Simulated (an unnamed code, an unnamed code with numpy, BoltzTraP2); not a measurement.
# Strain and the band edges of CsRbCl2 (invented, alpha-NaFeO2 type), part 2 of 2

Wanted: volume and shear deformation potentials of CsRbCl2 (invented, alpha-NaFeO2 type), with elastic constants from the same runs. The cell was relaxed beforehand at this level; its volume lies 3.5 % over that of the starting entry.

unnamed code; DFT PBE, scalar-relativistic, plane waves, PAW.

So far. Step 5 (Strained cell: uniform, -0.5 %): The pressure is 0.20 GPa.

## 8. Strained cell: along z, +0.5 %

A stretch along z gives the potentials and stresses for that axis.

The cell differs from the one that the last finished run ended in (a 8.447 → 8.488 Å, b 8.447 → 8.488 Å, c 8.450 → 8.488 Å).

File input.yaml:

```yaml
crystal:
  lattice:
    - [2.4326272496, 1.4044778286, 8.009694996]
    - [-2.4326272496, 1.4044778286, 8.009694996]
    - [0.0, -2.8089561637, 8.0096949063]
  atoms:
    - { symbol: Rb, position: [1.0, 0.0, 0.0] }
    - { symbol: Cs, position: [0.5, 0.5, 0.5] }
    - { symbol: Cl, position: [0.254609234, 0.254609234, 0.254609234] }
    - { symbol: Cl, position: [0.745390766, 0.745390766, 0.745390766] }
kpoints:
  mp_grid: { grid: [6, 6, 6] }
hamiltonian:
  xc: pbe
scf:
  occupations: { method: gaussian, width: 0.01 }
  n_extra_bands: 7
output:
  forces: true
  stress: true
  eigenvalues: true
  eigenstates: { kpoints: [[0.0, 0.0, 0.0], [0.0, 0.0, 0.0]] }
  write_potential: true
  volumetric_format: npy
relax:
  adjacent_minimum: "off"
  f_tol: 0.002
  max_steps: 30
```

Command:

```bash
dft run input.yaml --threads 2 --pin off --max-ram 5120MiB --backend cpu --events-out ev --progress --plain --runs-dir out
```

Numbers of over 12 decimals in the logs are rounded to 6 here.

What it wrote:

```text
[...]
Crystal: 4 atoms, lattice volume = 164.194 Å³
Basis set: ecut = 420 eV, 3243 PW (Γ), FFT grids on a1−a2, a2, −a2+a3, exchange–correlation on 72×120×72 points (8 copies of the dense FFT grid, shifted against one another)
Bands: 23, of which v1, the nominal top of the filled ones, is band 16 counted from 1 (15 counted from 0)
Symmetry: 12 space group operations
[...]
--- Relaxed structure (2 steps of the walk, 2 accepted, 0 SCFs on fresh bases) ---
  F+E_penalty+E_count = -11104.97927580 eV   max|allowed force component| = 6.986e-4 eV/Å
  atoms:
    - { symbol: Rb, position: [1.000000, 5.551115123125783e-17, 0.0] }
    - { symbol: Cs, position: [0.500000, 0.500000, 0.500000] }
    - { symbol: Cl, position: [0.254578, 0.254578, 0.254578] }
    - { symbol: Cl, position: [0.745422, 0.745422, 0.745422] }
[key lines of the parts left out:]
SCF converged after 4 iterations
Free energy (F): -11104.979276 eV
Fermi energy:    3.212908 eV
P = ⅓ Tr σ = -0.0660 GPa (-0.660 kbar)
```

Elapsed: 8.3 s, on 2 threads of Intel Xeon Platinum 8488C (Sapphire Rapids), shared host; peak memory 0.55 GiB.

From the run's Fermi level; bands 1 to 16 are filled. Levels at the listed points:

| k1 | k2 | k3 | band 14 (eV) | band 15 (eV) | band 16 (eV) | band 17 (eV) | band 18 (eV) | band 19 (eV) |
| --- | --- | --- | --- | --- | --- | --- | --- | --- |
| 0 | 0 | 0 | -2.413 | -2.413 | -2.405 | 2.405 | 4.399 | 4.949 |
| 0 | 0 | 0 | -2.413 | -2.413 | -2.405 | 2.405 | 4.399 | 4.949 |

## 9. Strained cell: along z, -0.5 %

The opposite sign, so that central differences cancel the even orders.

The cell differs from the one that the last finished run ended in (a 8.488 → 8.413 Å, b 8.488 → 8.413 Å, c 8.488 → 8.413 Å, α 33.3 → 33.6°, β 33.3 → 33.6°, γ 33.3 → 33.6°).

Changes to input.yaml since step 8:

```diff
@@ -2,5 +2,5 @@
   lattice:
-    - [2.4326272496, 1.4044778286, 8.009694996]
-    - [-2.4326272496, 1.4044778286, 8.009694996]
-    - [0.0, -2.8089561637, 8.0096949063]
+    - [2.4326272496, 1.4044778286, 7.9299965383]
+    - [-2.4326272496, 1.4044778286, 7.9299965383]
+    - [0.0, -2.8089561637, 7.9299964495]
   atoms:
```

What it wrote:

```text
[...]
Crystal: 4 atoms, lattice volume = 162.560 Å³
Basis set: ecut = 420 eV, 3189 PW (Γ), FFT grids on a1−a2, a2, −a2+a3, exchange–correlation on 72×120×72 points (8 copies of the dense FFT grid, shifted against one another)
Bands: 23, of which v1, the nominal top of the filled ones, is band 16 counted from 1 (15 counted from 0)
Symmetry: 12 space group operations
[...]
--- Relaxed structure (2 steps of the walk, 2 accepted, 0 SCFs on fresh bases) ---
  F+E_penalty+E_count = -11104.97926707 eV   max|allowed force component| = 7.125e-4 eV/Å
  atoms:
    - { symbol: Rb, position: [1.0, 5.551115123125783e-17, 0.0] }
    - { symbol: Cs, position: [0.500000, 0.500000, 0.500000] }
    - { symbol: Cl, position: [0.254644, 0.254644, 0.254644] }
    - { symbol: Cl, position: [0.745356, 0.745356, 0.745356] }
[key lines of the parts left out:]
SCF converged after 4 iterations
Free energy (F): -11104.979267 eV
Fermi energy:    3.293355 eV
P = ⅓ Tr σ = 0.0663 GPa (0.663 kbar)
```

The job ended after 8.6 s (2 threads; peak memory 0.54 GiB; 16 s of CPU time).

From the run's Fermi level; bands 1 to 16 are filled. Levels at the listed points:

| k1 | k2 | k3 | band 14 (eV) | band 15 (eV) | band 16 (eV) | band 17 (eV) | band 18 (eV) | band 19 (eV) |
| --- | --- | --- | --- | --- | --- | --- | --- | --- |
| 0 | 0 | 0 | -2.435 | -2.435 | -2.418 | 2.418 | 4.432 | 4.923 |
| 0 | 0 | 0 | -2.435 | -2.435 | -2.418 | 2.418 | 4.432 | 4.923 |

## 10. Deformation potentials

Levels of different cells share no zero. Differences between bands need none; single edges are taken against a deep semicore band.

This step: DFT PBE, scalar-relativistic, plane waves, PAW (unnamed code with numpy post-processing).

Numbers from this step:

```
modulus for uniform scaling (Voigt)     : 13.1 GPa
conduction volume potential             : -0.188 eV, from the deepest semicore band
valence volume potential                : 2.795 eV, from the deepest semicore band
longitudinal constants                  : 21.5, 21.5, 19.5 GPa, along x, y and z of the run's Cartesian frame, ions relaxed
bulk modulus                            : 13.1 GPa
volume deformation potential of the gap : -2.982 eV, dE_gap/dlnV
pressure coefficient of the gap         : 227.5 meV/GPa
```

Central differences at +-0.005; hydro per unit volume strain; mean over a degenerate set; potential at the nuclei: smooth potential under a Gaussian of 0.2 Å, mean over atoms; neither reference gives absolute potentials; axial rows are left out, since a level close to the edge can cross it under strain. Deformation, by row:

| strain | band | point | kx (Å⁻¹) | ky (Å⁻¹) | kz (Å⁻¹) | dE/d(strain), from the electrostatic potential at the nuclei (eV) | the same from the deepest semicore band (eV) | lowest branch less the mean (eV) | highest branch less the mean (eV) |
| --- | --- | --- | --- | --- | --- | --- | --- | --- | --- |
| hydro | conduction | Γ | 0 | 0 | 0 | - | -0.188 | - | - |
| hydro | valence | Γ | 0 | 0 | 0 | - | 2.795 | - | - |

One per cent more volume, by uniform scaling, moves the gap of 4.82 eV by -30 meV.

## 11. Outcome

| Quantity | Value |
| --- | --- |
| modulus for uniform scaling (Voigt) | 13.1 GPa |
| conduction volume potential | -0.188 eV, from the deepest semicore band |
| valence volume potential | 2.795 eV, from the deepest semicore band |
| longitudinal constants | 21.5, 21.5, 19.5 GPa, along x, y and z of the run's Cartesian frame, ions relaxed |
| bulk modulus | 13.1 GPa |
| volume deformation potential of the gap | -2.982 eV, dE_gap/dlnV |
| pressure coefficient of the gap | 227.5 meV/GPa |

What this shows: The gap changes by -2.98 eV per unit of uniform volume strain, and by 228 meV per GPa of hydrostatic pressure. Uniform shrinking of the cell opens the gap. Differences between bands need no reference. Shifts of a single edge depend on the reference, and the one used here is not absolute. Spin–orbit coupling is left out, which can shift and split bands of the heavier elements. The structure was built on a prototype and is not known to exist; its stability against other structures was not tested.

[Launcher and loader lines and one remark on files are left out of these logs.]

[Logs are printed without paths, hosts, clocks, repeated set-up lines and the standing remarks that a program may print on its own settings, such as how far it seeks lower states.]

[Hosts, paths, dates, database ids (printed as entryN), source tags and the programs' standing remarks are cut or masked in the printed files.]
